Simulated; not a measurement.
# F_N in AlN (F-43m), charge +2, part 2 of 2

One charge state (+2) of a substitutional impurity in AlN (F-43m), run in a cell of 54 host atoms with 1 N taken out and 1 F put in.

Plane-wave PAW DFT, r2SCAN, HSE06 and PBE0; relaxation and single points of a defect supercell at fixed charge in a uniform background.

So far: The starting structure; Relaxation, r2SCAN.

## (3) Relaxing the atoms, HSE06

Level of this step: plane-wave PAW DFT, HSE06; relaxation of all atoms of a supercell at fixed charge in a uniform background; PAW set soft_1.

A change of functional changes the forces, most of all where a carrier localises, so the structure is relaxed again under HSE06.

qp2.hrelax/input.yaml

```yaml
crystal:
  checkpoint: "../qp2.relax.run"
  host: checkpoint
total_charge: 2
basis:
  ecutwfc: 420
  xc_grid: 2
hamiltonian:
  xc: hse06
  pseudopotentials: { kind: paw, paw: { folder: soft_1 } }
kpoints:
  mp_grid: { grid: [1, 1, 1], shift: [0.25, 0.25, 0.25] }
scf:
  occupations: { method: fixed }
  max_iter: 80
output:
  forces: true
  charged_corrections:
    epsilon: 4.64
    static_epsilon: 8.51
    defect_position: [0.416667, 0.416667, 0.416667]
relax:
  f_tol: 0.03
  max_steps: 40
  escape_saddle: false
checkpoint:
  write: "../qp2.hrelax.run"
  compress: false
  write_wavefunctions: true
  write_every: 100000
```

The run is started by

```
$ dft run input.yaml --threads 8 --pin off --max-ram 18841MiB --backend cpu --events-out ev --progress --plain --runs-dir out
```

Numbers of over 12 decimals in the logs are rounded to 6 here.

Output:

```text
[...]
Warning: kpoints.mp_grid.shift: disabling space-group detection — at a shift other than 0 and half a step a hybrid functional's run that is held to the crystal's symmetry can end above its lowest state, and by default nothing tells of it, so the full k-mesh [...]
crystal.checkpoint: the structure is that of <dir>, a `relax` run, at its step 5: its result, under r2scan at a charge of 2 e; 54 atoms read, 0 with a starting moment; this deck's functional is hse06; no density is read with it (checkpoint.read); [...]
exact exchange: scf.exx.singularity resolves to wigner_seitz, which cuts the screened interaction at the faces of the exchange supercell's Wigner-Seitz cell, so that each pair interacts once, at the shortest of its separations (the periodic images that this [...]
[...]
davidson cushion auto → on  (no smearing: the cushion is to keep the highest requested band from converging to the state above it; pin scf.eigensolver.cushion to override)
Crystal: 54 atoms, lattice volume = 563.102 Å³
Basis set: ecut = 420 eV, 10969 PW (Γ), exchange–correlation on 128×128×128 points (8 copies of the dense FFT grid, shifted against one another)
Bands: 162, of which v1, the nominal top of the filled ones, is band 108 counted from 1 (107 counted from 0)
Symmetry: 1 space group operations
k-points: 1
[...]
SCF iter   1: F=—  HF=-25454.585969 eV  |F-HF|=—  |Δ(HF+E_count)|=         —  Δρ=1.79e-1  dr2=2.33e2  ethr=1.00e-1  ⟨swp⟩=5.0  Hψ=644  notcnv=0
[...]
SCF iter  12: F=-25391.376848 eV  HF=-25391.376848 eV  |F-HF|=3.03e-8  |Δ(HF+E_count)|=   2.39e-7  Δρ=2.93e-6  dr2=5.15e-8  ethr=1.17e-10  ⟨swp⟩=5.0  Hψ=537  notcnv=0
SCF 1 converged in 12 iterations: F = -25391.376848 eV  dr2 = 5.15e-8
[...]
Exchange kernel: α = 0.2500, screened, ω = 0.2079 Å⁻¹, Wigner–Seitz truncation, v(0) = 812.2802 eV·Å³, q-mesh 1×1×1, nearest image of the exchange supercell L = 9.27 Å, pair-density grid 40×40×40, without the augmentation charges, whose exchange is taken in [...]
Frozen-core exchange: fock
[...]
SCF iter   7: F=-25403.786643 eV  HF=-25403.786643 eV  |F-HF|=4.92e-7  |Δ(HF+E_count)|=   6.75e-6  Δρ=1.98e-5  dr2=5.19e-6  ethr=1.52e-8  ⟨swp⟩=3.0  Hψ=361  notcnv=0
SCF 2 stopped early in 7 iterations: F = -25403.786643 eV  dr2 = 5.19e-6
  Residual-converged pass: ⟨swp⟩=3.0  Hψ=411  notcnv=0  max |occ|·‖R‖ = 3.7e-6 eV (tolerance 6.7e-6 eV)  dr2=5.24e-6  dr2_onsite=1.39e-7  max |Δocc| = 0.0e0
hybrid outer 1: dexx = +7.747e-2 eV, tail = 3.85e-5 eV
SCF iter   1: F=—  HF=-25403.786374 eV  |F-HF|=—  |Δ(HF+E_count)|=         —  Δρ=2.91e-5  dr2=3.82e-6  ethr=8.91e-8  ⟨swp⟩=5.0  Hψ=401  notcnv=0
[...]
SCF iter   3: F=-25403.786373 eV  HF=-25403.786373 eV  |F-HF|=1.83e-8  |Δ(HF+E_count)|=   2.12e-8  Δρ=4.14e-6  dr2=5.54e-8  ethr=5.69e-11  ⟨swp⟩=5.0  Hψ=484  notcnv=0
SCF 3 converged in 3 iterations: F = -25403.786373 eV  dr2 = 5.54e-8
[...]
hybrid outer 2: dexx = +2.530e-7 eV, tail = 1.16e-7 eV, Δε = 1.35e-3 eV (about 8.81e-5 eV left of the loop's levels), ΔF = 1.64e-3 eV/Å (tail 5.27e-4)
relax step   1: F+E_penalty+E_count = -25403.78637374 eV  Δ(F+E_penalty+E_count) = +0.000e0 eV  max|allowed force component| = 3.813e-2 eV/Å  Δτ_max = 0.0000 Å  (22 SCF iters, accepted)
[...]
SCF iter   6: F=-25403.786682 eV  HF=-25403.786682 eV  |F-HF|=2.71e-8  |Δ(HF+E_count)|=   1.42e-7  Δρ=3.33e-6  dr2=5.95e-8  ethr=1.62e-11  ⟨swp⟩=4.0  Hψ=777  notcnv=0
SCF 4 converged in 6 iterations: F = -25403.786682 eV  dr2 = 5.95e-8
[...]
hybrid outer 1: dexx = +1.081e-4 eV, tail = 1.54e-7 eV
SCF iter   1: F=—  HF=-25403.786680 eV  |F-HF|=—  |Δ(HF+E_count)|=         —  Δρ=4.06e-6  dr2=5.50e-8  ethr=4.63e-10  ⟨swp⟩=6.0  Hψ=375  notcnv=0
SCF iter   2: F=-25403.786680 eV  HF=-25403.786680 eV  |F-HF|=9.31e-10  |Δ(HF+E_count)|=   1.31e-8  Δρ=1.20e-6  dr2=3.60e-9  ethr=2.53e-11  ⟨swp⟩=5.0  Hψ=420  notcnv=0
SCF 5 converged in 2 iterations: F = -25403.786680 eV  dr2 = 3.60e-9
[...]
relax step   2: F+E_penalty+E_count = -25403.78668038 eV  Δ(F+E_penalty+E_count) = -3.066e-4 eV  max|allowed force component| = 1.526e-2 eV/Å  Δτ_max = 0.0023 Å  (8 SCF iters, accepted)
hybrid SCF converged: 2 outer / 8 inner (+0 warm-up), last move |dexx| = 2.03e-9 eV, tail = 7.59e-9 eV
Stability not checked: this state was not tested for a lower state beside it, because the functional holds exact exchange (a hybrid, or Hartree-Fock), whose exchange loop this test does not read (fock_operator; see scf.lower_state_search)
Free energy (F): -25403.786680 eV
[...]
Internal energy: -25403.786680 eV  (E = F + TS)
E sigma→0 (E₀):  -25403.786680 eV
Fermi energy:    6.040807 eV
[...]
--- Forces (eV/Å), atoms counted from 1 ---
  atom   1  Al    -0.00209863    -0.00166975    -0.00317669
  atom   2  N      0.00341068     0.00145432     0.00397448
  [... 24 atoms left out ...]
  atom  27  Al    -0.00881382    -0.00663464    -0.00884389
  atom  28  F      0.00024467    -0.01042406     0.00875670
  atom  29  Al     0.01246903     0.01261960    -0.01525086
  atom  30  N     -0.00302143    -0.00155421    -0.00470380
  [... 1 atom left out ...]
  atom  32  N      0.00814431     0.00333367     0.00097532
  atom  33  Al     0.00101944    -0.00503847     0.00066100
  atom  34  N      0.00133672    -0.00448274     0.00047003
  [... 9 atoms left out ...]
  atom  44  N      0.00402514     0.01031573    -0.00177506
  atom  45  Al    -0.01126060     0.00506952     0.01018884
  atom  46  N     -0.00618687    -0.00036005    -0.00000005
  [... 8 atoms left out ...]
  max |Σ_I F_I| component: 5.06e-4 eV/Å
--- Charged-cell corrections in eV (Makov–Payne, q = +2.000 e, ε = 8.510) ---
[...]
E_corr1          = +1.183667  (monopole, q²α_M/2εL)
[...]
--- Band table (eV) ---
[...]
guard bands above this table: 15 of the run's 162 bands. The solve was not asked for them (output.publish_guard_bands: true or output.eigenvalues: true publishes all)
--- Relaxed structure (2 steps of the walk, 2 accepted, 0 SCFs on fresh bases) ---
  F+E_penalty+E_count = -25403.78668038 eV   max|allowed force component| = 1.526e-2 eV/Å
  atoms:
    - { symbol: Al, position: [-0.001184, -0.001006, -0.000247] }
    - { symbol: N, position: [0.082761, 0.082937, 0.083700] }
    [... 24 atoms left out ...]
    - { symbol: Al, position: [0.322347, 0.322507, 0.323323] }
    - { symbol: F, position: [0.416054, 0.415505, 0.417538] }
    - { symbol: Al, position: [0.322729, 0.322883, 0.696422] }
    - { symbol: N, position: [0.416682, 0.416869, 0.748862] }
    [... 1 atom left out ...]
    - { symbol: N, position: [0.416683, 0.748112, 0.083884] }
    - { symbol: Al, position: [0.322456, 0.696466, 0.323410] }
    - { symbol: N, position: [0.416694, 0.748154, 0.417629] }
    [... 9 atoms left out ...]
    - { symbol: N, position: [0.747881, 0.416864, 0.083938] }
    - { symbol: Al, position: [0.695814, 0.322732, 0.323608] }
    - { symbol: N, position: [0.747929, 0.416857, 0.417648] }
    [... 8 atoms left out ...]
```

Run time: 53 s. Hardware: 8 threads of Arm Neoverse V2, shared host; peak memory 1.3 GiB.

No atom moved by 0.005 Å in the relaxation.

The largest force component ends at 0.0153 eV/Å, within the tolerance of 0.03 eV/Å. The energy fell by 0.00 eV.

Neighbours of F28 at the end:

```
atom  distance (Å)
Al29         2.111
Al45         2.117
Al27         2.126
Al33         2.126
 N24         3.076
 N22         3.077
 N40         3.079
 N12         3.079
 N30         3.080
 N10         3.081
 N26         3.083
 N46         3.083
 N44         3.084
 N16         3.085
 N34         3.087
 N32         3.088
```

## (4) Single point

Defect states can disperse in a cell of this size, so the energy is taken again at a 2×2×2 shifted mesh, on the relaxed structure. This run also reports how far each state near the gap is spread.

The sampling is now a 2×2×2 shifted mesh.

qp2.hyb/input.yaml

```yaml
crystal:
  checkpoint: "../qp2.hrelax.run"
  host: checkpoint
total_charge: 2
basis:
  ecutwfc: 420
  xc_grid: 2
hamiltonian:
  xc: hse06
  pseudopotentials: { kind: paw, paw: { folder: soft_1 } }
kpoints:
  mp_grid: { grid: [2, 2, 2], shift: [0.5, 0.5, 0.5] }
scf:
  occupations: { method: fixed }
  max_iter: 80
output:
  forces: true
  charged_corrections:
    epsilon: 4.64
    static_epsilon: 8.51
    defect_position: [0.416667, 0.416667, 0.416667]
  eigenvalues: true
  eigenstates: { localisation: true }
  populations: true
checkpoint:
  read: "../qp2.hrelax.run"
  write: "../qp2.hyb.run"
  compress: false
  write_wavefunctions: false
  write_every: 100000
```

Output:

```text
[...]
Crystal: 54 atoms, lattice volume = 563.102 Å³
Basis set: ecut = 420 eV, 10969 PW (Γ), exchange–correlation on 128×128×128 points (8 copies of the dense FFT grid, shifted against one another)
Bands: 162, of which v1, the nominal top of the filled ones, is band 108 counted from 1 (107 counted from 0)
Symmetry: 1 space group operations
[...]
k-points: 4 of 8 (time reversal used)
[...]
Stability of the state it starts from, as read at its close in the unpolarized treatment: not read, because the functional holds exact exchange (a hybrid, or Hartree-Fock), whose exchange loop this test does not read (fock_operator)
[...]
SCF iter   5: F=-25393.819870 eV  HF=-25393.819863 eV  |F-HF|=6.61e-6  |Δ(HF+E_count)|=   6.33e-4  Δρ=9.46e-5  dr2=3.07e-5  ethr=1.33e-8  ⟨swp⟩=5.2  Hψ=3777  notcnv=0
SCF 1 stopped early in 5 iterations: F = -25393.819870 eV  dr2 = 3.07e-5
[...]
Frozen-core exchange: fock
[...]
[... 9 atoms left out ...]
  atom  44  N     -0.03484599    -0.04255739    -0.03315080
  atom  45  Al     0.04818998     0.01909976     0.02423966
  atom  46  N     -0.03256138    -0.04618974    -0.04588591
  [... 8 atoms left out ...]
  max |Σ_I F_I| component: 8.82e-5 eV/Å
--- Charged-cell corrections in eV (Makov–Payne, q = +2.000 e, ε = 4.640 of the electrons, 8.510 with the ions) ---
[...]
E_corr1          = +2.170906  (monopole, q²α_M/2εL)
  F Makov-Payne    = n/a  (the rows are of the electrons' constant alone; dft place-levels tells what screens the charge)
[...]
--- Band table (eV) ---
[...]
[... further k-points left out ...]
--- Löwdin populations: 54 sites ---
  site symbol       q [e]
     0     Al      1.8852
     1      N      6.0064
  [... 24 atoms left out ...]
    26     Al      1.8084
    27      F      7.4179
    28     Al      1.8082
    29      N      6.0162
  [... 1 atom left out ...]
    31      N      6.0162
    32     Al      1.8088
    33      N      6.0161
  [... 9 atoms left out ...]
    43      N      6.0162
    44     Al      1.8085
    45      N      6.0162
  [... 8 atoms left out ...]
  spilling = 0.007649 (of n_electrons = 216.000000)
[key lines of the parts left out:]
Free energy (F): -25405.988580 eV
Fermi energy:    6.022852 eV
```

Wall time 3 min (8 threads); peak memory 7.6 GiB; 22 min of CPU time.

Under HSE06 at a 2×2×2 shifted mesh the largest force component on this structure is 0.06 eV/Å.

From eigenstates.tsv, first k-point; energies on the run's zero. The participation number counts the atoms that a state is spread over, of 54; bands count from 0.

| spin | band | energy (eV) | occupation | participation | largest share on | share |
| --- | --- | --- | --- | --- | --- | --- |
| both | 102 | 5.662 | 2.00 | 27.4 | N48 | 0.07 |
| both | 103 | 5.662 | 2.00 | 30.1 | N6 | 0.06 |
| both | 104 | 5.757 | 2.00 | 28.4 | N52 | 0.06 |
| both | 105 | 5.758 | 2.00 | 28.5 | N48 | 0.06 |
| both | 106 | 6.022 | 2.00 | 24.1 | N4 | 0.07 |
| both | 107 | 6.023 | 2.00 | 24.1 | N8 | 0.07 |
| both | 108 | 11.060 | 0.00 | 20.2 | F28 | 0.15 |
| both | 109 | 11.734 | 0.00 | 45.5 | Al27 | 0.04 |
| both | 110 | 11.830 | 0.00 | 46.0 | Al3 | 0.04 |
| both | 111 | 11.833 | 0.00 | 46.0 | Al7 | 0.04 |
| both | 112 | 12.356 | 0.00 | 45.3 | Al33 | 0.04 |

Under HSE06 at the first k-point of a 2×2×2 shifted mesh, the highest filled state is spread over 24 of 54 atoms, and the lowest empty one, 5.04 eV above it, is spread over 20 of 54 atoms.

Valence electrons by atom (Löwdin), nearest atoms first, with the excess over far atoms of the same element, which can also hold differences between inequivalent host sites (the log counts sites from 0):

```csv
atom,distance from the centre (Å),electrons,excess
F28,0.01,7.418,-
Al45,2.11,1.808,-0.078
Al29,2.12,1.808,-0.078
Al33,2.12,1.809,-0.077
Al27,2.13,1.808,-0.078
N46,3.08,6.016,0.002
N44,3.08,6.016,0.002
N34,3.08,6.016,0.002
```

## (5) Single point, PBE0

PBE0 on the same structure is run to see how far the result rests on the functional.

qp2.hyb2/input.yaml, as its differences from qp2.hyb/input.yaml of step 4:

```diff
@@ -8,3 +8,3 @@
 hamiltonian:
-  xc: hse06
+  xc: pbe0
   pseudopotentials: { kind: paw, paw: { folder: soft_1 } }
@@ -22,7 +22,5 @@
   eigenvalues: true
-  eigenstates: { localisation: true }
-  populations: true
 checkpoint:
   read: "../qp2.hrelax.run"
-  write: "../qp2.hyb.run"
+  write: "../qp2.hyb2.run"
   compress: false
```

Output:

```text
[...]
Warning: checkpoint.read: hamiltonian.xc differs: saved hse06, current pbe0; the SCF iterates under this deck's functional from the saved state
Warning: checkpoint.read: where the exact-exchange loop starts from the saved orbitals it accepts no state on its first cycle, because this run solves another Hamiltonian than the state is shown to have been converged in: a small first step does not show that [...]
[...]
Crystal: 54 atoms, lattice volume = 563.102 Å³
Basis set: ecut = 420 eV, 10969 PW (Γ), exchange–correlation on 128×128×128 points (8 copies of the dense FFT grid, shifted against one another)
Bands: 162, of which v1, the nominal top of the filled ones, is band 108 counted from 1 (107 counted from 0)
Symmetry: 1 space group operations
[...]
k-points: 4 of 8 (time reversal used)
[...]
Internal energy: -25412.359719 eV  (E = F + TS)
E sigma→0 (E₀):  -25412.359719 eV
Fermi energy:    5.635660 eV
[...]
--- Forces (eV/Å), atoms counted from 1 ---
  atom   1  Al     0.03597511     0.03640333     0.03488520
  atom   2  N     -0.03753008    -0.03949885    -0.03695320
  [... 24 atoms left out ...]
  atom  27  Al     0.02825355     0.03026876     0.02831070
  atom  28  F      0.01253178     0.00084362     0.02153441
  atom  29  Al     0.02726279     0.02736427     0.04332722
  atom  30  N     -0.05099590    -0.04946067    -0.03506864
  [... 1 atom left out ...]
  atom  32  N     -0.04118681    -0.03310581    -0.03227914
  atom  33  Al     0.01529543     0.05388475     0.01496765
  atom  34  N     -0.04662289    -0.03459286    -0.04754745
  [... 9 atoms left out ...]
  atom  44  N     -0.03267724    -0.03854629    -0.03520565
  atom  45  Al     0.04744585     0.01964112     0.02476658
  atom  46  N     -0.03644616    -0.04829040    -0.04799327
  [... 8 atoms left out ...]
  max |Σ_I F_I| component: 3.74e-5 eV/Å
[...]
E_corr1          = +2.170906  (monopole, q²α_M/2εL)
[...]
--- Band table (eV) ---
[...]
[... further k-points left out ...]
[key lines of the parts left out:]
Free energy (F): -25412.359719 eV
```

Wall time 2.9 min (8 threads); peak memory 7.6 GiB.

Under PBE0 at a 2×2×2 shifted mesh the largest force component on this structure is 0.06 eV/Å. Filled and empty levels lie 5.61 eV apart.

## (6) Outcome

| Property | Result |
| --- | --- |
| charge | +2 |
| total moment | none, the run has no spin polarisation |
| energy gained in the first finished relaxation of this state as set up | 3.87 eV, from the randomly displaced start |
| largest displacement from the ideal sites (HSE06) | 0.23 Å, counted against the far atoms |
| neighbours of F28 (HSE06) | Al 2.11, Al 2.12, Al 2.13, Al 2.13, N 3.08, N 3.08, N 3.08, N 3.08, N 3.08, N 3.08, N 3.08, N 3.08, N 3.08, N 3.09 Å |
| move of F28 off its site | 0.01 Å |
| highest filled state at the first k-point | spread over 24 of 54 atoms |
| lowest empty state at the first k-point | 5.04 eV above it, spread over 20 of 54 atoms |

In words: At charge +2 the cell relaxes by 3.87 eV from its start (a figure that depends in part on that start) in its first finished relaxation; after the last one (HSE06) atoms stand up to 0.23 Å from the ideal sites; at the first k-point the highest filled state is spread over 24 of 54 atoms and the lowest empty one lies 5.04 eV above it. The energy fell by 3.870 eV from the randomly displaced start; against the sites as typed, Al27 ends farthest off, by 0.23 Å, once the mean shift is taken out. Limits: the structures are those of HSE06.

[Logs are printed without paths, hosts, clocks, repeated set-up lines and the standing remarks that a program may print on its own settings, such as how far it seeks lower states.]

[Hosts, paths, dates, database ids (printed as entryN), source tags and the programs' standing remarks are cut or masked in the printed files.]

[A defect's name tells the site on which it was built; relaxed atoms can leave that site.]

[For some hosts the program warned that the k-mesh of the response run may be too coarse for force constants and the static dielectric constant; such warnings are not shown here.]
